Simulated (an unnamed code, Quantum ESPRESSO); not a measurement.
# STM maps of 1T-SiTe2, 1 layer, part 4 of 4

Aim: filled- and empty-state images of 1T-SiTe2, 1 layer in the Tersoff-Hamann picture.

Quantum ESPRESSO 7.5; plane-wave DFT, LDA, GBRV ultrasoft pseudopotentials; geometry and cross-check by the unnamed code with PAW datasets.

So far. Step 2 (Relaxation with the unnamed code): The relaxation lowers the energy by 707 meV an atom. Step 4 (Potential by pp.x): The vacuum is flat to 0.1 meV/Å, so its level is well defined. Inside the slab the curve depends on the local part of the pseudopotentials; only the vacuum level has a meaning of its own.

### Step 9. States from 0 to 2.2 eV

File ildos3.in:

```
&inputpp
  prefix = 'nscf'
  outdir = './out'
  filplot = 'ildos3.dat'
  plot_num = 10
  emin = 0.4255
  emax = 2.6255
/
```

Command:

```sh
$ OMP_NUM_THREADS=1 mpirun -n 2 pp.x -in ildos3.in > ildos3.out
```

Hardware: 2 MPI ranks of Arm Neoverse V2, shared host.

Numbers from this step:

- corrugation, 0 to 2.2 eV, current set at 2.5 Å: 0.2403 Å
- corrugation, 0 to 2.2 eV, current set at 3.5 Å: 0.07214 Å
- decay constant κ of the states from 0 to 2.2 eV (the density falls as exp(−2κz)): 0.8538 Å⁻¹

Window 0 to 2.2 eV. Planar mean of the window's density against height over the top atom:

| height over the top atom (Å) | planar mean of the window's density (e/Å³) |
| --- | --- |
| 1.50 | 0.0155 |
| 1.70 | 0.0115 |
| 1.90 | 0.00841 |
| 2.10 | 0.00612 |
| 2.30 | 0.00443 |
| 2.50 | 0.00320 |
| 2.70 | 0.00229 |
| 2.90 | 0.00164 |
| 3.10 | 0.00117 |
| 3.30 | 8.3e-4 |
| 3.50 | 5.9e-4 |
| 3.70 | 4.2e-4 |
| 3.90 | 2.9e-4 |
| 4.10 | 2.1e-4 |
| 4.30 | 1.5e-4 |
| 4.50 | 1.0e-4 |
| 4.70 | 7.4e-5 |
| 4.90 | 5.3e-5 |

Tip height over the top atom over a1 and a2. Window 0 to 2.2 eV about the Fermi level; constant current, set by the mean density at 2.5 Å.

Values in Å, 12 rows by 16 columns, each cell a mean:
```
2.40 2.42 2.45 2.48 2.51 2.53 2.55 2.56 2.55 2.54 2.52 2.50 2.47 2.44 2.41 2.40
2.43 2.46 2.49 2.53 2.56 2.58 2.59 2.59 2.58 2.56 2.54 2.50 2.47 2.44 2.42 2.41
2.47 2.50 2.54 2.57 2.59 2.61 2.62 2.61 2.59 2.57 2.53 2.50 2.46 2.44 2.43 2.44
2.50 2.54 2.57 2.60 2.62 2.62 2.62 2.61 2.59 2.56 2.52 2.48 2.45 2.44 2.44 2.46
2.52 2.56 2.59 2.61 2.62 2.62 2.61 2.59 2.57 2.53 2.50 2.46 2.44 2.44 2.46 2.49
2.53 2.56 2.59 2.60 2.61 2.60 2.59 2.56 2.53 2.50 2.47 2.44 2.43 2.44 2.47 2.50
2.53 2.55 2.57 2.58 2.57 2.56 2.54 2.52 2.49 2.46 2.43 2.42 2.43 2.44 2.47 2.50
2.51 2.53 2.54 2.54 2.53 2.52 2.50 2.47 2.45 2.43 2.42 2.41 2.42 2.44 2.47 2.49
2.48 2.49 2.49 2.49 2.48 2.47 2.45 2.44 2.43 2.42 2.42 2.42 2.43 2.44 2.45 2.47
2.45 2.45 2.45 2.45 2.44 2.44 2.44 2.44 2.44 2.44 2.43 2.44 2.44 2.44 2.44 2.44
2.41 2.41 2.42 2.42 2.44 2.45 2.46 2.47 2.47 2.47 2.47 2.46 2.45 2.44 2.43 2.42
2.39 2.40 2.42 2.44 2.46 2.48 2.50 2.51 2.51 2.51 2.50 2.48 2.46 2.44 2.42 2.40
```
Columns: a1 from 0 to 0.967; rows upwards: a2 from 0 to 0.967.

### Step 10. Cross-check with the unnamed code

As a check, the same structure is run in the unnamed code.

Level of this step: plane-wave DFT, PBE, unnamed-code PAW (unnamed code).

File input.yaml:

```yaml
crystal:
  lattice:
    - [3.422597, 0.0, 0.0]
    - [-1.7112985, 2.9640559489, 0.0]
    - [0.0, 0.0, 18.7206452116]
  atoms:
    - { symbol: Te, position: [0.6666666667, 0.3333333333, 0.4024284836] }
    - { symbol: Si, position: [0.0, 0.0, 0.5] }
    - { symbol: Te, position: [0.3333333333, 0.6666666667, 0.5975715164] }
kpoints:
  mp_grid: { grid: [24, 24, 1] }
hamiltonian:
  xc: pbe
scf:
  occupations: { method: fermi_dirac, width: 0.05 }
  convergence: { dr2_threshold: 1.0e-08 }
output:
  band_densities:
    - { e_range: [-1.0, 0.0] }
    - { e_range: [0.0, 1.0] }
    - { e_range: [-0.3, 0.0] }
    - { e_range: [0.0, 2.2] }
  write_potential: true
  write_density: true
  volumetric_format: npy
```

Command:

```sh
$ dft run input.yaml --threads 2 --pin off --max-ram 4096MiB --backend cpu --events-out ev --progress --plain --runs-dir out
```

Numbers of over 12 decimals in the logs are rounded to 6 here.

What it wrote:

```text
[...]
Crystal: 3 atoms, lattice volume = 189.917 Å³
Basis set: ecut = 420 eV, 3687 PW (Γ)
Bands: 22, of which v1, the nominal top of the filled ones, is band 18 counted from 1 (17 counted from 0)
Symmetry: 12 space group operations
[...]
k-points: 61 of 576
[...]
SCF iter   1: F=—  HF=-14594.811170 eV  |F-HF|=—  |Δ(HF+E_count)|=         —  Δρ=1.92e-3  dr2=1.84e-2  ethr=1.77e-3  ⟨swp⟩=9.1  Hψ=7815  notcnv=0
[...]
SCF iter   8: F=-14594.809267 eV  HF=-14594.809267 eV  |F-HF|=3.46e-11  |Δ(HF+E_count)|=   1.15e-9  Δρ=2.35e-7  dr2=9.75e-11  ethr=2.78e-11  ⟨swp⟩=2.9  Hψ=2938  notcnv=0
SCF 1 converged in 8 iterations: F = -14594.809267 eV  dr2 = 9.75e-11
[...]
NSCF: frozen V_eff on 20 k-points
WARN: The output density's exchange-correlation potential varies sharply where the density is thin. Do not read a vacuum level from v_tot or v_xc, or from such a field of the output density. On a cell that repeats whose density bears no net charge and no dipole along the vacuum's axis use v_es (v_loc + v_h of the components); under efield.dipole_correction with no amplitude use v_es + v_field, which holds any externa [...]
SCF converged after 8 iterations
Free energy (F): -14594.809267 eV
[...]
Internal energy: -14594.791133 eV  (E = F + TS)
E sigma→0 (E₀):  -14594.800200 eV
Entropy (-TS):   -0.018134 eV (-6.045 meV/atom)
Fermi energy:    1.704694 eV
[...]
--- Band table (eV; the first three rows and the last of 61) ---
  k-point 0: bands = [... 14 lower, 2.5037, 2.5037, 2.9914, 2.9914, 3.0351, 5.1653, 5.5881, 5.7749]
  k-point 1: bands = [... 14 lower, 2.0878, 2.3438, 2.7919, 3.0405, 3.1683, 5.2028, 5.5420, 5.7264]
  k-point 2: bands = [... 14 lower, 1.2856, 2.0182, 2.2516, 3.0466, 3.3083, 5.1930, 5.3194, 5.7980]
  k-point 60: bands = [... 14 lower, -3.5072, -3.5072, -0.7734, -0.7734, 0.9668, 4.4706, 4.4706, 5.1093]
--- Band densities, each state counted as filled ---
  window                                       electrons  max residual (eV)  cut levels
  e_range: [-1, 0]                              1.798611             1.9e-5           0
  e_range: [0, 1]                               1.131944             4.7e-4           0
  e_range: [-0.3, 0]                            0.708333             1.9e-5           0
  e_range: [0, 2.2]                             2.631944             4.7e-4           0
```

Wall time 7.8 s (2 threads); peak memory 0.57 GiB; 15 s of CPU time.

Read from the output:

* free energy: -14594.8093 eV
* energy at zero smearing: -14594.8002 eV
* smearing term TS: 0.01813 eV
* Fermi energy: 1.705 eV
* corrugation, -1 to 0 eV, current set at 2.5 Å: 0.3435 Å
* corrugation, -1 to 0 eV, current set at 3.5 Å: 0.2495 Å
* decay constant κ of the states from -1 to 0 eV (the density falls as exp(−2κz)): 1.297 Å⁻¹
* apparent barrier height (κ/0.512)², -1 to 0 eV: 6.411 eV
* corrugation, 0 to 1 eV, current set at 2.5 Å: 0.4488 Å
* corrugation, 0 to 1 eV, current set at 3.5 Å: 0.3028 Å
* decay constant κ of the states from 0 to 1 eV (the density falls as exp(−2κz)): 1.115 Å⁻¹
* apparent barrier height (κ/0.512)², 0 to 1 eV: 4.733 eV
* corrugation, -0.3 to 0 eV, current set at 2.5 Å: 0.4455 Å
* corrugation, -0.3 to 0 eV, current set at 3.5 Å: 0.3452 Å

Tip height over the top atom over a1 and a2. Window -1 to 0 eV about the Fermi level; constant current, set by the mean density at 2.5 Å.

Ten even steps from '0' (2.31 Å) to '9' (2.65 Å):
```
001234556777777655432100
012345667788877665432100
123456778888887765432111
234567788999887765432111
345677899999987765432222
456778999999987765432223
556789999999987655433334
567889999999887654433344
677899999999877654333345
678899999998876554333455
678899999988766544334456
778889998887765443334456
677888888776655433334556
677777777766554333334556
666777766655443333334455
556666655554433333334455
555555554444333333334444
444444444333333333333344
333333333333333333333333
222222233334444444333322
111112233344455444333221
000112234455555554432211
000112344556666554432110
000123455666766655432100
```
Columns: a1 from 0 to 0.958; rows upwards: a2 from 0 to 0.958.

Tip height over the top atom over a1 and a2. Window -1 to 0 eV about the Fermi level; constant current, set by the mean density at 3.5 Å.

Values in Å, 12 rows by 16 columns, each cell a mean:
```
3.36 3.38 3.42 3.45 3.49 3.52 3.54 3.55 3.55 3.54 3.51 3.48 3.44 3.40 3.37 3.35
3.40 3.42 3.47 3.50 3.53 3.55 3.57 3.57 3.56 3.54 3.51 3.48 3.44 3.41 3.38 3.38
3.45 3.48 3.51 3.54 3.56 3.58 3.58 3.58 3.56 3.54 3.51 3.48 3.45 3.43 3.42 3.42
3.50 3.52 3.55 3.57 3.58 3.59 3.59 3.58 3.56 3.54 3.51 3.49 3.46 3.45 3.46 3.47
3.53 3.55 3.57 3.58 3.59 3.59 3.58 3.57 3.55 3.54 3.51 3.50 3.48 3.48 3.49 3.51
3.54 3.55 3.56 3.57 3.57 3.57 3.56 3.56 3.54 3.53 3.51 3.51 3.50 3.50 3.51 3.53
3.54 3.54 3.54 3.55 3.55 3.54 3.54 3.53 3.53 3.52 3.51 3.51 3.51 3.51 3.52 3.53
3.51 3.51 3.51 3.51 3.51 3.51 3.51 3.51 3.51 3.51 3.51 3.51 3.51 3.51 3.51 3.51
3.47 3.46 3.46 3.46 3.47 3.48 3.49 3.50 3.51 3.51 3.51 3.51 3.50 3.50 3.49 3.48
3.41 3.41 3.41 3.42 3.44 3.46 3.48 3.50 3.51 3.51 3.51 3.51 3.49 3.47 3.45 3.43
3.37 3.37 3.38 3.40 3.43 3.46 3.49 3.51 3.52 3.52 3.51 3.50 3.47 3.44 3.41 3.39
3.34 3.35 3.38 3.41 3.46 3.49 3.51 3.53 3.54 3.53 3.51 3.49 3.45 3.42 3.38 3.36
```
Columns: a1 from 0 to 0.958; rows upwards: a2 from 0 to 0.958.

### Step 11. SCF with pw.x, with K_POINTS = [4, 4, 1]

How much does a setting matter? One run is repeated with a change.

Level of this step: plane-wave DFT, LDA, GBRV ultrasoft pseudopotentials (Quantum ESPRESSO 7.5).

File scf.w0.in:

```
&control
  prefix = 'scf.w0'
  outdir = './out'
  pseudo_dir = './pseudo'
  calculation = 'scf'
  tprnfor = .true.
/
&system
  ibrav = 0
  nat = 3
  ntyp = 2
  ecutwfc = 40
  ecutrho = 200
  occupations = 'smearing'
  smearing = 'gaussian'
  degauss = 0.01
/
&electrons
  conv_thr = 1e-07
  mixing_beta = 0.4
  electron_maxstep = 120
  mixing_mode = 'local-TF'
/
ATOMIC_SPECIES
  Te  127.6000  te_lda_v1.uspp.F.UPF
  Si  28.0850  si_lda_v1.uspp.F.UPF
CELL_PARAMETERS angstrom
  3.42259699999053 0.00000000000000 0.00000000000000
  -1.71129849999526 2.96405594890820 0.00000000000000
  0.00000000000000 0.00000000000000 18.72064521160000
ATOMIC_POSITIONS crystal
  Te  0.666666666667 0.333333333333 0.402428483581
  Si  0.000000000000 0.000000000000 0.500000000000
  Te  0.333333333333 0.666666666667 0.597571516419
K_POINTS automatic
  4 4 1 0 0 0
```

Command:

```sh
$ OMP_NUM_THREADS=1 mpirun -n 2 pw.x -nk 1 -in scf.w0.in > scf.w0.out
```

What it wrote:

```text
[banner, memory and clock lines left out]
Program PWSCF v.7.5 starts
[citation notice left out]

[...]
Message from routine setup:
[...]
bravais-lattice index     =            0
     lattice parameter (alat)  =       6.4678  a.u.
     unit-cell volume          =    1281.6209 (a.u.)^3
     number of atoms/cell      =            3
     number of atomic types    =            2
     number of electrons       =        16.00
     number of Kohn-Sham states=           12
     kinetic-energy cutoff     =      40.0000  Ry
     charge density cutoff     =     200.0000  Ry
     scf convergence threshold =      1.0E-07
     mixing beta               =       0.4000
     number of iterations used =            8  local-TF  mixing
     Exchange-correlation= SLA  PZ   NOGX NOGC
                           (   1   1   0   0   0   0   0)

[...]
PseudoPot. # 1 for Te read from file:
     ./pseudo/te_lda_v1.uspp.F.UPF
     Pseudo is Ultrasoft + core correction, Zval =  6.0
     Generated by new atomic code, or converted to UPF format
     Using radial grid of  891 points,  5 beta functions with:
                l(1) =   0
                l(2) =   0
                l(3) =   1
                l(4) =   1
                l(5) =   2
     Q(r) pseudized with  6 coefficients,  rinner =    1.800   1.800   1.800
                                                       1.800   1.800

     PseudoPot. # 2 for Si read from file:
     ./pseudo/si_lda_v1.uspp.F.UPF
     Pseudo is Ultrasoft + core correction, Zval =  4.0
     Generated by new atomic code, or converted to UPF format
     Using radial grid of  899 points,  6 beta functions with:
                l(1) =   0
                l(2) =   0
                l(3) =   1
                l(4) =   1
                l(5) =   2
                l(6) =   2
     Q(r) pseudized with  8 coefficients,  rinner =    0.900   0.900   0.900
                                                       0.900   0.900

     atomic species   valence    mass     pseudopotential
     Te                6.00   127.60000     Te( 1.00)
     Si                4.00    28.08500     Si( 1.00)

     12 Sym. Ops., with inversion, found

[...]
number of k points=     4  Gaussian smearing, width (Ry)=  0.0100
[...]
Dense  grid:    61377 G-vectors     FFT dimensions: (  30,  30, 160)

     Smooth grid:    43601 G-vectors     FFT dimensions: (  27,  27, 144)

     Initial potential from superposition of free atoms

     starting charge      15.9990, renormalised to      16.0000

     negative rho (up, down):  2.740E-04 0.000E+00
     Starting wfcs are   12 randomized atomic wfcs

     Self-consistent Calculation

     iteration #  1     ecut=    40.00 Ry     beta= 0.40
     Davidson diagonalization with overlap
     ethr =  1.00E-02,  avg # of iterations =  2.5

     Threshold (ethr) on eigenvalues was too large:
     Diagonalizing with lowered threshold

     Davidson diagonalization with overlap
     ethr =  3.14E-04,  avg # of iterations =  4.5

     negative rho (up, down):  2.856E-05 0.000E+00

     total energy              =     -62.63639779 Ry
     estimated scf accuracy    <       0.05950260 Ry

     iteration #  2     ecut=    40.00 Ry     beta= 0.40
[...]
negative rho (up, down):  5.131E-08 0.000E+00

[...]
total energy              =     -62.62730064 Ry
     estimated scf accuracy    <       0.03339072 Ry

     iteration #  3     ecut=    40.00 Ry     beta= 0.40
[...]
total energy              =     -62.63154550 Ry
     estimated scf accuracy    <       0.00235439 Ry

     iteration #  4     ecut=    40.00 Ry     beta= 0.40
[...]
total energy              =     -62.63145150 Ry
     estimated scf accuracy    <       0.00179008 Ry

     iteration #  5     ecut=    40.00 Ry     beta= 0.40
[...]
total energy              =     -62.63147801 Ry
     estimated scf accuracy    <       0.00056955 Ry

     iteration #  6     ecut=    40.00 Ry     beta= 0.40
[...]
total energy              =     -62.63146944 Ry
     estimated scf accuracy    <       0.00037083 Ry

[...]
iteration #  9     ecut=    40.00 Ry     beta= 0.40
[...]
negative rho (up, down):  3.078E-04 0.000E+00

[...]
total energy              =     -62.63160044 Ry
     estimated scf accuracy    <       0.00001887 Ry

     iteration # 10     ecut=    40.00 Ry     beta= 0.40
[...]
negative rho (up, down):  3.135E-04 0.000E+00

[...]
total energy              =     -62.63160443 Ry
     estimated scf accuracy    <       0.00000183 Ry

     iteration # 11     ecut=    40.00 Ry     beta= 0.40
[...]
negative rho (up, down):  3.275E-04 0.000E+00

[...]
total energy              =     -62.63160525 Ry
     estimated scf accuracy    <       0.00000060 Ry

     iteration # 12     ecut=    40.00 Ry     beta= 0.40
[...]
negative rho (up, down):  3.292E-04 0.000E+00

[...]
End of self-consistent calculation

          k = 0.0000 0.0000 0.0000 (  5555 PWs)   bands (ev):

   -14.2059 -12.8545  -7.3918  -3.4397   1.1896   1.1896   1.6479   1.6479
     1.6930   4.1002   4.4561   4.4561

          k = 0.0000 0.2887 0.0000 (  5489 PWs)   bands (ev):

   -13.2341 -11.9839  -6.7232  -3.7392  -2.8705  -2.1457  -0.7097   0.8826
     1.3345   3.0877   4.3297   4.6528

[...]
the Fermi energy is     0.8084 ev

!    total energy              =     -62.63160535 Ry
     estimated scf accuracy    <       0.00000001 Ry
     smearing contrib. (-TS)   =      -0.00215062 Ry
     internal energy E=F+TS    =     -62.62945473 Ry

     The total energy is F=E-TS. E is the sum of the following terms:
     one-electron contribution =    -231.42173932 Ry
     hartree contribution      =     119.77366111 Ry
     xc contribution           =     -33.30320623 Ry
     ewald contribution        =      82.32182971 Ry

     convergence has been achieved in  12 iterations

     negative rho (up, down):  3.292E-04 0.000E+00

     Forces acting on atoms (cartesian axes, Ry/au):

     atom    1 type  1   force =     0.00000000   -0.00000000   -0.01331499
     atom    2 type  2   force =     0.00000000    0.00000000    0.00000000
     atom    3 type  1   force =     0.00000000    0.00000000    0.01331499

     Total force =     0.018830     Total SCF correction =     0.000095

[...]
```

The changed values were drawn from a wide range, not chosen for quality; the comparison shows what they did here together.

Beside the run it was changed from:

| quantity | this run | unchanged run | difference |
| --- | --- | --- | --- |
| free energy (eV) | -852.1464 | -852.4516 | 0.31 |
| SCF iterations | 12 | 12 |  |

The free energy moves by +1e+02 meV an atom.

### Step 12. Summary of results

| Item | Value |
| --- | --- |
| corrugation, -1 to 0 eV, current set at 2.5 Å | 0.32 Å |
| corrugation, -1 to 0 eV, current set at 3.5 Å | 0.27 Å |
| corrugation, 0 to 1 eV, current set at 2.5 Å | 0.41 Å |
| corrugation, 0 to 1 eV, current set at 3.5 Å | 0.42 Å |
| corrugation, -0.3 to 0 eV, current set at 2.5 Å | 0.42 Å |
| corrugation, -0.3 to 0 eV, current set at 3.5 Å | 0.43 Å |
| corrugation, 0 to 2.2 eV, current set at 2.5 Å | 0.24 Å |
| corrugation, 0 to 2.2 eV, current set at 3.5 Å | 0.07 Å |
| work function | 4.30 eV |

The largest range of heights, 0.43 Å, belongs to the window -0.3 to 0 eV. For filled states (-1 to 0 eV) the brightest point lies 0.0 Å, in the plane, from a top Te atom, and the map's contrast (largest over least) is 2.3. For empty states (0 to 1 eV) the brightest point lies 0.1 Å, in the plane, from a top Te atom, and the map's contrast (largest over least) is 2.6. A free electron at the Fermi level would decay with κ = 0.512 √4.30 = 1.06 1/Å; the first window decays with 1.35 1/Å, as deeper states and momentum along the surface both add to κ. Corrugations from the two codes differ by at most 0.12 Å; the cause was not traced. The unnamed code ran under PBE. The images are Tersoff-Hamann maps for an s-wave tip at heights below those of a real microscope, with no tip-induced band bending. Spin-orbit coupling is left out; depending on the atoms that carry the levels of interest, it can split and shift them by tens to hundreds of meV.

[Logs are printed without paths, hosts, clocks, repeated set-up lines and the standing remarks that a program may print on its own settings, such as how far it seeks lower states.]

[Hosts, paths, dates, database ids (printed as entryN), source tags and the programs' standing remarks are cut or masked in the printed files.]

[Maps of the electrostatic potential energy from the unnamed code leave out the sawtooth potential of an applied field or a dipole correction, so their vacuum need not be flat; planar profiles and work functions include it.]
